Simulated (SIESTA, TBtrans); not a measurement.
# 9 atomic layers of AlP(001), P-terminated, between Pt(100) leads (relaxed at zero bias, lead layers held): electron transport

Aim: how much does the transmission of 9 atomic layers of AlP(001), P-terminated, between Pt(100) leads (relaxed at zero bias, lead layers held) hang on the level of theory, and what does each level cost? The current runs along the third cell vector; the first and last atoms are layers of the leads.

Main program and level: SIESTA 5.4.2 and TBtrans 5.4.2; PBE, numerical atomic orbitals (DZP), PseudoDojo norm-conserving files converted to PSML; other levels are named step by step, in the first sound run; inputs show where later runs differ.

Report form: the programs' logs are mostly left out.

## Step 1: Set-up

The cell holds 35 atoms: 26 Pt, 5 P and 4 Al. Its edges and angles: a = 3.970 Å, b = 3.970 Å, c = 37.724 Å, α = 90.0°, β = 90.0°, γ = 90.0°. Regions: left electrode layer, 8 atoms (8 Pt); scattering region, 19 atoms (10 Pt, 5 P and 4 Al); right electrode layer, 8 atoms (8 Pt). The structure's axis is c.

## Step 2: Relaxation with the leads held

Contact distances set the coupling to the leads, so they are relaxed before any transport step; the lead layers are held so that they stay copies of the electrode cell.

RELAX.fdf reads:

```
SystemLabel RELAX
NumberOfAtoms 35
NumberOfSpecies 3
%block ChemicalSpeciesLabel
  1 78 Pt
  2 15 P
  3 13 Al
%endblock ChemicalSpeciesLabel
LatticeConstant 1.0 Ang
%block LatticeVectors
  3.970000 0.000000 0.000000
  0.000000 3.970000 0.000000
  0.000000 0.000000 37.724407
%endblock LatticeVectors
AtomicCoordinatesFormat Ang
%block AtomicCoordinatesAndAtomicSpecies
  0.000000 0.000000 0.992500 1
  1.985000 1.985000 0.992500 1
  1.985000 0.000000 2.977500 1
  0.000000 1.985000 2.977500 1
  0.000000 0.000000 4.962500 1
  1.985000 1.985000 4.962500 1
  1.985000 0.000000 6.947500 1
  0.000000 1.985000 6.947500 1
  0.000000 0.000000 8.932500 1
  1.985000 1.985000 8.932500 1
  1.985000 0.000000 10.917500 1
  0.000000 1.985000 10.917500 1
  0.000000 0.000000 12.453688 2
  1.985000 0.000000 13.807692 3
  1.985000 1.985000 15.161696 2
  0.000000 1.985000 16.515700 3
  0.000000 0.000000 17.869703 2
  1.985000 0.000000 19.223707 3
  1.985000 1.985000 20.577711 2
  0.000000 1.985000 21.931715 3
  0.000000 0.000000 23.285718 2
  1.985000 0.000000 24.821907 1
  0.000000 1.985000 24.821907 1
  0.000000 0.000000 26.806907 1
  1.985000 1.985000 26.806907 1
  1.985000 0.000000 28.791907 1
  0.000000 1.985000 28.791907 1
  0.000000 0.000000 30.776907 1
  1.985000 1.985000 30.776907 1
  1.985000 0.000000 32.761907 1
  0.000000 1.985000 32.761907 1
  0.000000 0.000000 34.746907 1
  1.985000 1.985000 34.746907 1
  1.985000 0.000000 36.731907 1
  0.000000 1.985000 36.731907 1
%endblock AtomicCoordinatesAndAtomicSpecies
XC.Functional GGA
XC.Authors PBE
PAO.BasisSize DZP
PAO.EnergyShift 0.01 Ry
PAO.SplitNorm 0.15
Mesh.Cutoff 200 Ry
ElectronicTemperature 1200 K
Spin non-polarized
MaxSCFIterations 100
SCF.MustConverge false
SCF.DM.Tolerance 0.001
SCF.H.Tolerance 0.01 eV
SCF.Mixer.Method Pulay
SCF.Mixer.Weight 0.1
SCF.Mixer.History 8
WriteMullikenPop 1
%block kgrid.MonkhorstPack
  4 0 0 0.0
  0 4 0 0.0
  0 0 1 0.0
%endblock kgrid.MonkhorstPack
Diag.ParallelOverK true
MD.TypeOfRun Broyden
MD.Steps 14
MD.MaxForceTol 0.1 eV/Ang
MD.MaxDispl 0.15 Ang
Geometry.Must.Converge false
WriteForces true
WriteMDXmol true
%block Geometry.Constraints
  atom [1 -- 8]
  atom [28 -- 35]
%endblock Geometry.Constraints
```

The run is started by

```sh
$ OMP_NUM_THREADS=1 mpirun -n 4 siesta RELAX.fdf > relax.out
```

The job ended after 9.4 min (4 MPI ranks of Arm Neoverse V1, shared host; peak memory 1.3 GiB).

Step by step:

| step | energy less that of the first step (eV) |
| --- | --- |
| 1 | 0.0000 |
| 2 | -0.1761 |
| 3 | -0.3404 |
| 4 | -0.3610 |
| 5 | -0.3700 |

The atoms that moved most (Å):

| atom | dx | dy | dz | length |
| --- | --- | --- | --- | --- |
| Pt12 | 0.000 | 0.000 | 0.118 | 0.118 |
| Pt22 | 0.000 | 0.000 | -0.114 | 0.114 |
| P21 | 0.000 | 0.000 | 0.084 | 0.084 |
| P13 | 0.000 | 0.000 | -0.082 | 0.082 |
| Pt11 | 0.000 | 0.000 | 0.058 | 0.058 |
| Pt23 | 0.000 | 0.000 | -0.055 | 0.055 |
| Al20 | 0.000 | 0.000 | 0.041 | 0.041 |
| Al14 | 0.000 | 0.000 | -0.041 | 0.041 |

The relaxed structure:

```xyz
35
Lattice="3.9700 0.0000 0.0000 0.0000 3.9700 0.0000 0.0000 0.0000 37.7244" Properties=species:S:1:pos:R:3 pbc="T T T"
Pt    0.0000    0.0000    0.9925
Pt    1.9850    1.9850    0.9925
Pt    1.9850    0.0000    2.9775
Pt    0.0000    1.9850    2.9775
Pt    0.0000    0.0000    4.9625
Pt    1.9850    1.9850    4.9625
Pt    1.9850    0.0000    6.9475
Pt    0.0000    1.9850    6.9475
Pt    0.0000    0.0000    8.9690
Pt    1.9850    1.9850    8.9029
Pt    1.9850    0.0000   10.9756
Pt    0.0000    1.9850   11.0358
P     0.0000    0.0000   12.3719
Al    1.9850    0.0000   13.7666
P     1.9850    1.9850   15.1208
Al    0.0000    1.9850   16.4971
P     0.0000    0.0000   17.8697
Al    1.9850    0.0000   19.2422
P     1.9850    1.9850   20.6186
Al    0.0000    1.9850   21.9731
P     0.0000    0.0000   23.3694
Pt    1.9850    0.0000   24.7075
Pt    0.0000    1.9850   24.7673
Pt    0.0000    0.0000   26.7795
Pt    1.9850    1.9850   26.8476
Pt    1.9850    0.0000   28.8095
Pt    0.0000    1.9850   28.7950
Pt    0.0000    0.0000   30.7769
Pt    1.9850    1.9850   30.7769
Pt    1.9850    0.0000   32.7619
Pt    0.0000    1.9850   32.7619
Pt    0.0000    0.0000   34.7469
Pt    1.9850    1.9850   34.7469
Pt    1.9850    0.0000   36.7319
Pt    0.0000    1.9850   36.7319
```

This step gave:

* free energy: -93563.5128 eV
* Fermi energy: -2.655 eV
* orbitals: 611
* largest force component on a free atom: 0.06679 eV/Å
* geometry steps: 6

The path lists 5 of the run's 6 geometries; the energy of the last one is missing from the table. From the first geometry to the last the energy changes by -0.377 eV.

## Step 3: The electrode

This step: PBE, numerical atomic orbitals (DZP), PseudoDojo norm-conserving files converted to PSML; periodic bulk run (SIESTA 5.4.2).

System of this step: principal layer of the lead. The cell holds 8 atoms: 8 Pt. Its edges and angles: a = 3.970 Å, b = 3.970 Å, c = 7.940 Å, α = 90.0°, β = 90.0°, γ = 90.0°. The structure's axis is c.

The half-infinite leads enter through self-energies, which come from the Hamiltonian of one bulk principal layer. This run also gives the lead's Fermi level, to which the junction is matched.

ELEC.fdf reads:

```
SystemLabel ELEC
NumberOfAtoms 8
NumberOfSpecies 3
%block ChemicalSpeciesLabel
  1 78 Pt
  2 15 P
  3 13 Al
%endblock ChemicalSpeciesLabel
LatticeConstant 1.0 Ang
%block LatticeVectors
  3.970000 0.000000 0.000000
  0.000000 3.970000 0.000000
  0.000000 0.000000 7.940000
%endblock LatticeVectors
AtomicCoordinatesFormat Ang
%block AtomicCoordinatesAndAtomicSpecies
  0.000000 0.000000 0.992500 1
  1.985000 1.985000 0.992500 1
  1.985000 0.000000 2.977500 1
  0.000000 1.985000 2.977500 1
  0.000000 0.000000 4.962500 1
  1.985000 1.985000 4.962500 1
  1.985000 0.000000 6.947500 1
  0.000000 1.985000 6.947500 1
%endblock AtomicCoordinatesAndAtomicSpecies
XC.Functional GGA
XC.Authors PBE
PAO.BasisSize DZP
PAO.EnergyShift 0.01 Ry
PAO.SplitNorm 0.15
Mesh.Cutoff 300 Ry
ElectronicTemperature 300 K
Spin non-polarized
MaxSCFIterations 200
SCF.MustConverge true
SCF.DM.Tolerance 0.0001
SCF.H.Tolerance 0.001 eV
SCF.Mixer.Method Pulay
SCF.Mixer.Weight 0.05
SCF.Mixer.History 10
WriteMullikenPop 1
%block kgrid.MonkhorstPack
  8 0 0 0.0
  0 8 0 0.0
  0 0 12 0.0
%endblock kgrid.MonkhorstPack
Diag.ParallelOverK true
TS.HS.Save true
TS.DE.Save true
```

The run is started by

```sh
$ OMP_NUM_THREADS=1 mpirun -n 4 siesta ELEC.fdf > periodic.lead.out
```

Run time: 25 s. Hardware: 4 MPI ranks; peak memory 0.82 GiB.

Numbers from this step:

* free energy: -28419.9113 eV
* Fermi energy: -2.060 eV
* orbitals: 152
* largest coupling past the next principal layer: 0 eV

SIESTA lists orbital radii in bohr. The longest on the lead's atoms, 6.39 bohr, is 3.38 Å, so two such orbitals overlap up to 6.77 Å; the nearest atoms of layers two apart are 10.12 Å apart. The projectors of the pseudopotentials let the Hamiltonian reach a little farther than the overlap.

A principal layer may touch only the next one. The stored Hamiltonian has no element past the next layer.

## Step 4: The junction at zero bias, case PBE, DZP, periodic

This step: PBE, numerical atomic orbitals (DZP), PseudoDojo norm-conserving files converted to PSML; periodic run of the junction (SIESTA 5.4.2).

System of this step: 9 atomic layers of AlP(001), P-terminated, between Pt(100) leads as built, then relaxed. The cell holds 35 atoms: 26 Pt, 5 P and 4 Al. Its edges and angles: a = 3.970 Å, b = 3.970 Å, c = 37.724 Å, α = 90.0°, β = 90.0°, γ = 90.0°. Regions: left electrode layer, 8 atoms (8 Pt); scattering region, 19 atoms (10 Pt, 5 P and 4 Al); right electrode layer, 8 atoms (8 Pt). The structure's axis is c.

The junction runs as a periodic cell, and its Hamiltonian is saved for the transmission.

DEV.fdf reads:

```
SystemLabel DEV
NumberOfAtoms 35
NumberOfSpecies 3
%block ChemicalSpeciesLabel
  1 78 Pt
  2 15 P
  3 13 Al
%endblock ChemicalSpeciesLabel
LatticeConstant 1.0 Ang
%block LatticeVectors
  3.970000 0.000000 0.000000
  0.000000 3.970000 0.000000
  0.000000 0.000000 37.724407
%endblock LatticeVectors
AtomicCoordinatesFormat Ang
%block AtomicCoordinatesAndAtomicSpecies
  0.000000 0.000000 0.992500 1
  1.985000 1.985000 0.992500 1
  1.985000 0.000000 2.977500 1
  0.000000 1.985000 2.977500 1
  0.000000 0.000000 4.962500 1
  1.985000 1.985000 4.962500 1
  1.985000 0.000000 6.947500 1
  0.000000 1.985000 6.947500 1
  0.000000 0.000000 8.969045 1
  1.985000 1.985000 8.902885 1
  1.985000 0.000000 10.975558 1
  -0.000000 1.985000 11.035753 1
  0.000000 0.000000 12.371906 2
  1.985000 -0.000000 13.766589 3
  1.985000 1.985000 15.120761 2
  0.000000 1.985000 16.497083 3
  0.000000 0.000000 17.869691 2
  1.985000 0.000000 19.242191 3
  1.985000 1.985000 20.618576 2
  0.000000 1.985000 21.973062 3
  -0.000000 0.000000 23.369405 2
  1.985000 -0.000000 24.707514 1
  0.000000 1.985000 24.767337 1
  -0.000000 -0.000000 26.779532 1
  1.985000 1.985000 26.847617 1
  1.985000 -0.000000 28.809513 1
  0.000000 1.985000 28.794954 1
  0.000000 0.000000 30.776907 1
  1.985000 1.985000 30.776907 1
  1.985000 0.000000 32.761907 1
  0.000000 1.985000 32.761907 1
  0.000000 0.000000 34.746907 1
  1.985000 1.985000 34.746907 1
  1.985000 0.000000 36.731907 1
  0.000000 1.985000 36.731907 1
%endblock AtomicCoordinatesAndAtomicSpecies
XC.Functional GGA
XC.Authors PBE
PAO.BasisSize DZP
PAO.EnergyShift 0.01 Ry
PAO.SplitNorm 0.15
Mesh.Cutoff 300 Ry
ElectronicTemperature 300 K
Spin non-polarized
MaxSCFIterations 200
SCF.MustConverge true
SCF.DM.Tolerance 0.0001
SCF.H.Tolerance 0.001 eV
SCF.Mixer.Method Pulay
SCF.Mixer.Weight 0.05
SCF.Mixer.History 10
WriteMullikenPop 1
%block kgrid.MonkhorstPack
  8 0 0 0.0
  0 8 0 0.0
  0 0 2 0.0
%endblock kgrid.MonkhorstPack
%block TS.Elecs
  Left
  Right
%endblock TS.Elecs
%block TS.Elec.Left
  HS ELEC.TSHS
  DM-init bulk
  chemical-potential Left
  semi-inf-direction -A3
  electrode-position 1
  bulk true
  Eta 0.0001 eV
  Out-of-core false
  tbt.Out-of-core false
%endblock TS.Elec.Left
%block TS.Elec.Right
  HS ELEC.TSHS
  DM-init bulk
  chemical-potential Right
  semi-inf-direction +A3
  electrode-position end -1
  bulk true
  Eta 0.0001 eV
  Out-of-core false
  tbt.Out-of-core false
%endblock TS.Elec.Right
%block TS.ChemPots
  Left
  Right
%endblock TS.ChemPots
%block TS.ChemPot.Left
  mu V/2
  contour.eq
    begin
      C-Left
      T-Left
    end
%endblock TS.ChemPot.Left
%block TS.Contour.C-Left
  part circle
  from -120.0 eV + V/2 to -10 kT + V/2
  points 40
  method g-legendre
%endblock TS.Contour.C-Left
%block TS.Contour.T-Left
  part tail
  from prev to inf
  points 10
  method g-fermi
%endblock TS.Contour.T-Left
%block TS.ChemPot.Right
  mu -V/2
  contour.eq
    begin
      C-Right
      T-Right
    end
%endblock TS.ChemPot.Right
%block TS.Contour.C-Right
  part circle
  from -120.0 eV - V/2 to -10 kT - V/2
  points 40
  method g-legendre
%endblock TS.Contour.C-Right
%block TS.Contour.T-Right
  part tail
  from prev to inf
  points 10
  method g-fermi
%endblock TS.Contour.T-Right
TS.Elecs.Neglect.Principal true
TS.Contours.Eq.Pole 2.5 eV
%block TS.Contours.nEq
  neq
%endblock TS.Contours.nEq
%block TS.Contour.nEq.neq
  part line
  from -|V|/2 - 5 kT to |V|/2 + 5 kT
  delta 0.02 eV
  method mid-rule
%endblock TS.Contour.nEq.neq
Diag.ParallelOverK true
SaveElectrostaticPotential true
DM.UseSaveDM true
SolutionMethod diagon
TS.HS.Save true
```

The run is started by

```sh
$ OMP_NUM_THREADS=1 mpirun -n 4 siesta DEV.fdf > periodic.scf0.out
```

Wall time 13 min (4 MPI ranks); peak memory 1.5 GiB.

This step gave:

```
free energy  : -93563.0636 eV
Fermi energy : -2.647 eV
orbitals     : 611
lead step    : 0.01197 eV
```

This run is periodic; the leads' self-energies come in only at the next step. Counted from each run's Fermi level, the end layer's on-site energies lie 0.012 eV from those of the bulk electrode, a small step on average.

## Step 5: T(E) at 0 V, case PBE, DZP, periodic

This step: PBE, numerical atomic orbitals (DZP), PseudoDojo norm-conserving files converted to PSML; Hamiltonian of the periodic cell between leads' self-energies (TBtrans 5.4.2).

T(E) comes from the Green function of the saved Hamiltonian with both leads attached, energy by energy.

TBT.fdf reads:

```
TS.Voltage 0 eV
TBT.HS DEV.TSHS
%block TBT.k
  14 0 0 0.0
  0 14 0 0.0
  0 0 1 0.0
%endblock TBT.k
%block TBT.Contour.line
  from -1.02 eV to 1.02 eV
  delta 0.04 eV
  method mid-rule
%endblock TBT.Contour.line
TBT.T.Bulk true
TBT.DOS.Gf true
TBT.T.Eig 0
TBT.Elecs.Eta 0.0001 eV
%include DEV.fdf
```

The run is started by

```sh
$ OMP_NUM_THREADS=1 mpirun -n 4 tbtrans TBT.fdf > periodic.tbt0.out
```

It took 9.2 min on 4 MPI ranks; peak memory 0.24 GiB.

This step gave:

```
transmission at the Fermi level : 0.02147
open channels of the lead       : 4.118
conductance                     : 0.02305 G₀
conductance per area            : 1.13e13 S/m²
```

One spin. The transmission by energy, zero at the Fermi level:

energy (eV), transmission and a bar from the least value:
```
   -1.000     0.0129 ####
   -0.960     0.0186 #######
   -0.920     0.0108 ##
   -0.880     0.0101 ##
   -0.800     0.0088 #
   -0.720     0.0086 #
   -0.640     0.0070 
   -0.600     0.0076 
   -0.520     0.0076 
   -0.440     0.0072 
   -0.360     0.0086 #
   -0.320     0.0102 ##
   -0.240     0.0125 ###
   -0.160     0.0204 ########
   -0.120     0.0216 #########
   -0.040     0.0208 ########
    0.000     0.0215 #########
    0.040     0.0246 ##########
    0.120     0.0324 ###############
    0.160     0.0376 ##################
    0.240     0.0333 ################
    0.320     0.0488 #########################
    0.360     0.0309 ##############
    0.440     0.0153 #####
    0.520     0.0132 ####
    0.600     0.0129 ###
    0.640     0.0129 ###
    0.720     0.0196 #######
    0.800     0.0221 #########
    0.880     0.0578 ##############################
    0.920     0.0577 ##############################
    1.000     0.0335 ################
```

At the mean Fermi level; k in fractions of b1, b2. Transmission by k, the first 40 of 100 rows:

| k1 | k2 | weight | t |
| --- | --- | --- | --- |
| -0.4286 | 0 | 0.0102 | 0.006574 |
| -0.3571 | 0 | 0.0102 | 0.00633 |
| -0.2857 | 0 | 0.0102 | 0.008064 |
| -0.2143 | 0 | 0.0102 | 0.008819 |
| -0.1429 | 0 | 0.0102 | 0.02142 |
| -0.07143 | 0 | 0.0102 | 0.04952 |
| 0 | 0 | 0.005102 | 0.07964 |
| 0.5 | 0 | 0.005102 | 0.008004 |
| -0.4286 | 0.07143 | 0.0102 | 0.01607 |
| -0.3571 | 0.07143 | 0.0102 | 0.02464 |
| -0.2857 | 0.07143 | 0.0102 | 0.02304 |
| -0.2143 | 0.07143 | 0.0102 | 0.01375 |
| -0.1429 | 0.07143 | 0.0102 | 8.52e-4 |
| -0.07143 | 0.07143 | 0.0102 | 0.01414 |
| 0 | 0.07143 | 0.0102 | 0.04572 |
| 0.07143 | 0.07143 | 0.0102 | 0.01414 |
| 0.1429 | 0.07143 | 0.0102 | 8.52e-4 |
| 0.2143 | 0.07143 | 0.0102 | 0.01375 |
| 0.2857 | 0.07143 | 0.0102 | 0.02304 |
| 0.3571 | 0.07143 | 0.0102 | 0.02464 |
| 0.4286 | 0.07143 | 0.0102 | 0.01607 |
| 0.5 | 0.07143 | 0.0102 | 0.009682 |
| -0.4286 | 0.1429 | 0.0102 | 0.003879 |
| -0.3571 | 0.1429 | 0.0102 | 0.005752 |
| -0.2857 | 0.1429 | 0.0102 | 0.01481 |
| -0.2143 | 0.1429 | 0.0102 | 0.00745 |
| -0.1429 | 0.1429 | 0.0102 | 0.1188 |
| -0.07143 | 0.1429 | 0.0102 | 9.02e-4 |
| 0 | 0.1429 | 0.0102 | 0.01935 |
| 0.07143 | 0.1429 | 0.0102 | 9.02e-4 |
| 0.1429 | 0.1429 | 0.0102 | 0.1188 |
| 0.2143 | 0.1429 | 0.0102 | 0.00745 |
| 0.2857 | 0.1429 | 0.0102 | 0.01481 |
| 0.3571 | 0.1429 | 0.0102 | 0.005752 |
| 0.4286 | 0.1429 | 0.0102 | 0.003879 |
| 0.5 | 0.1429 | 0.0102 | 0.001093 |
| -0.4286 | 0.2143 | 0.0102 | 0.006923 |
| -0.3571 | 0.2143 | 0.0102 | 0.00233 |
| -0.2857 | 0.2143 | 0.0102 | 0.01262 |
| -0.2143 | 0.2143 | 0.0102 | 0.01591 |

Mulliken DOS an atom, one spin over height of the atomic layer and energy from the Fermi level.

Ten even steps from '0' (0.01 states/eV) to '9' (1.27 states/eV), each cell a mean:
```
11100000001110
11100000001111
11100000001111
21100000001111
21100000001111
21100000001111
21100000001122
32110000011233
42110000011244
53110000011347
63110000011357
73100000011369
84110000011479
73100000001369
73000000001367
73000000000366
73000000000366
73000000000366
63000000000354
63000000000364
63000000000364
73100000001465
```
Columns: height of the atomic layer (Å) from 8.94 to 28.8 (not evenly spaced); rows upwards: energy from the Fermi level (eV) from -1 to 1.

One spin. Open channels of the lead against energy, zero at the Fermi level:

| energy (eV) | open channels of the lead |
| --- | --- |
| -1.000 | 3.94 |
| -0.920 | 3.94 |
| -0.800 | 3.92 |
| -0.720 | 4.00 |
| -0.600 | 4.26 |
| -0.520 | 4.26 |
| -0.440 | 4.26 |
| -0.320 | 4.53 |
| -0.240 | 4.79 |
| -0.160 | 4.99 |
| -0.040 | 4.44 |
| 0.000 | 4.12 |
| 0.040 | 3.74 |
| 0.160 | 2.80 |
| 0.240 | 2.45 |
| 0.320 | 2.37 |
| 0.440 | 1.87 |
| 0.520 | 1.58 |
| 0.600 | 1.62 |
| 0.720 | 1.78 |
| 0.800 | 1.70 |
| 0.920 | 1.70 |
| 1.000 | 1.70 |

One spin; device region. Table of density of states, device by energy, zero at the Fermi level; read off at these points:

| energy (eV) | density of states, device (states/eV) |
| --- | --- |
| -1.000 | 6.00 |
| -0.960 | 9.42 |
| -0.920 | 7.10 |
| -0.880 | 6.25 |
| -0.800 | 6.48 |
| -0.720 | 6.25 |
| -0.640 | 7.56 |
| -0.600 | 8.07 |
| -0.520 | 7.17 |
| -0.440 | 7.00 |
| -0.360 | 7.95 |
| -0.320 | 8.20 |
| -0.240 | 8.39 |
| -0.160 | 9.58 |
| -0.120 | 9.38 |
| -0.080 | 9.68 |
| -0.040 | 7.94 |
| 0.000 | 7.31 |
| 0.040 | 7.66 |
| 0.120 | 7.09 |
| 0.160 | 6.87 |
| 0.240 | 5.51 |
| 0.320 | 5.09 |
| 0.360 | 3.95 |
| 0.440 | 2.89 |
| 0.520 | 2.60 |
| 0.600 | 2.52 |
| 0.640 | 2.58 |
| 0.720 | 2.74 |
| 0.800 | 2.37 |
| 0.880 | 2.86 |
| 0.920 | 2.68 |
| 1.000 | 2.36 |

The conductance is 0.0231 G0. By hand: With G0 = 2e²/h = 77.48 µS, G = 0.0231 × 77.48 µS = 1.79 µS, a resistance of 560 kΩ a cell. Per area that is a resistance of 0.0882 Ω µm². The largest transmission lies at k = (-0.36, 0.36), 0.12.

(Continued in part 2 of 2.)

[Logs are printed without paths, hosts, clocks, repeated set-up lines and the standing remarks that a program may print on its own settings, such as how far it seeks lower states.]

[Hosts, paths, dates, database ids (printed as entryN), source tags and the programs' standing remarks are cut or masked in the printed files.]
